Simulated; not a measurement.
# Calculated records

**Te2Mo monolayer (2H): phonons and vibrational spectra**

The cell holds 3 atoms: 1 Mo and 2 Te. Its edges and angles: a = 3.491 Å, b = 3.491 Å, c = 31.000 Å, α = 90.0°, β = 90.0°, γ = 120.0°. Vacuum lies along c.

```
method                                                  : DFT PBEsol, scalar-relativistic, plane waves, PAW
program                                                 : unnamed code
settings of one run                                     : cutoff 420 eV, 12×12×1 k-mesh, 4×4×1 q-mesh, fixed occupations
cost                                                    : 4 runs, 19 min in all on 8 threads of AMD EPYC 7R43, shared host (the runs of this entry)
notes                                                   : Values taken over the cell’s volume include its vacuum. The program’s warnings: phonon interpolation lacks quadrupole term and symmetry narrowed by fft grid. In a sheet or slab the interpolated bending branch near Γ is rough, since the rotational sum rule isn’t imposed. Spin-orbit coupling is left out, which can matter for the heavy elements here. The starting cell was built on a prototype and not taken from a measurement. These are harmonic frequencies at zero temperature: anharmonic shifts, linewidths and thermal expansion are left out.
space group after relaxation (within 0.01 Å)            : P-6m2
area per atom                                           : 3.52 Å²
gap on the k-mesh                                       : 1.20 eV
highest optical mode at the zone centre (no LO-TO term) : 295 cm⁻¹
lowest optical zone-centre mode                         : 118 cm⁻¹
largest Born charge (third of the trace)                : -2.26 e
lowest mode on the q mesh (acoustic modes at Γ apart)   : 53.6 cm⁻¹
highest frequency on the path or at a solved wavevector : 295 cm⁻¹
zero-point energy per atom                              : 29.6 meV
heat capacity at 300 K                                  : 23.5 J/(mol atoms K)
vibrational entropy at 300 K                            : 35.7 J/(mol atoms K)
imaginary modes on the 4×4×1 q mesh                     : none
```

The structure is a minimum as far as tested: no mode is imaginary at the 4 irreducible wavevectors of the 4×4×1 mesh, and the softest away from the acoustic zeros lies at 54 cm⁻¹. Without the field, the optical modes at Γ span 118 to 295 cm⁻¹.

[Logs are printed without paths, hosts, clocks, repeated set-up lines and the standing remarks that a program may print on its own settings, such as how far it seeks lower states.]

[Hosts, paths, dates, database ids (printed as entryN), source tags and the programs' standing remarks are cut or masked in the printed files.]
